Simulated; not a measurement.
Entries from a set of simulations; values are calculated unless marked as measured. Some values are withheld and marked by numbers in brackets.

```
NaI (model cell, started as CsCl type): from the cell to its phonons
1.0
     3.98730    0.00000    0.00000
     0.00000    3.98730    0.00000
     0.00000    0.00000    3.98730
Na I
1 1
Direct
  0.00000 0.00000 0.00000
  0.50000 0.50000 0.50000
# method: DFT PBEsol, scalar-relativistic, plane waves, PAW
# program: unnamed code
# settings of one run: cutoff 420 eV, 8×8×8 k-mesh, 4×4×4 q-mesh, fixed occupations
# cost: 5 runs, 2.2 min in all on 4 threads of Intel Xeon Platinum 8375C at 2.90GHz (Ice Lake), shared host (the runs of this entry)
# notes: The structure was built from a prototype and need not be the compound’s stable phase. The program’s warnings: vibrations at or below zero. Spin-orbit coupling is left out, which can matter for the heavy elements here. The starting cell was built on a prototype and not taken from a measurement, so the phase need not exist. With the field response the log warns that the k mesh is coarse for the force constants too, so the frequencies may not be converged. These are harmonic frequencies at zero temperature: anharmonic shifts, linewidths and thermal expansion are left out.
# space group after relaxation (within 0.01 Å): Pm-3m
# volume per atom: 31.7 Å³
# gap on the k-mesh: 2.27 eV
# highest optical mode at the zone centre (no LO-TO term): 53.2 cm⁻¹
# top of the zone-centre spectrum with the field: [1]
# lowest optical zone-centre mode: 53.2 cm⁻¹
# mean high-frequency dielectric constant: 3.84
# mean static dielectric constant: 28.5
# largest Born charge (third of the trace): 1.33 e
# lowest mode on the q mesh (acoustic modes at Γ apart): -50.5 cm⁻¹
# highest frequency on the path or at a solved wavevector: 166 cm⁻¹
# imaginary modes on the 4×4×4 q mesh: yes
```

Fill in the bracketed values.

[1] top of the zone-centre spectrum with the field (NaI (model cell, started as CsCl type)): 145 cm⁻¹. With the macroscopic field of the longitudinal modes the top of the zone-centre spectrum lies at 145 cm⁻¹, against 53 cm⁻¹ without it.

[Logs are printed without paths, hosts, clocks, repeated set-up lines and the standing remarks that a program may print on its own settings, such as how far it seeks lower states.]

[Hosts, paths, dates, database ids (printed as entryN), source tags and the programs' standing remarks are cut or masked in the printed files.]
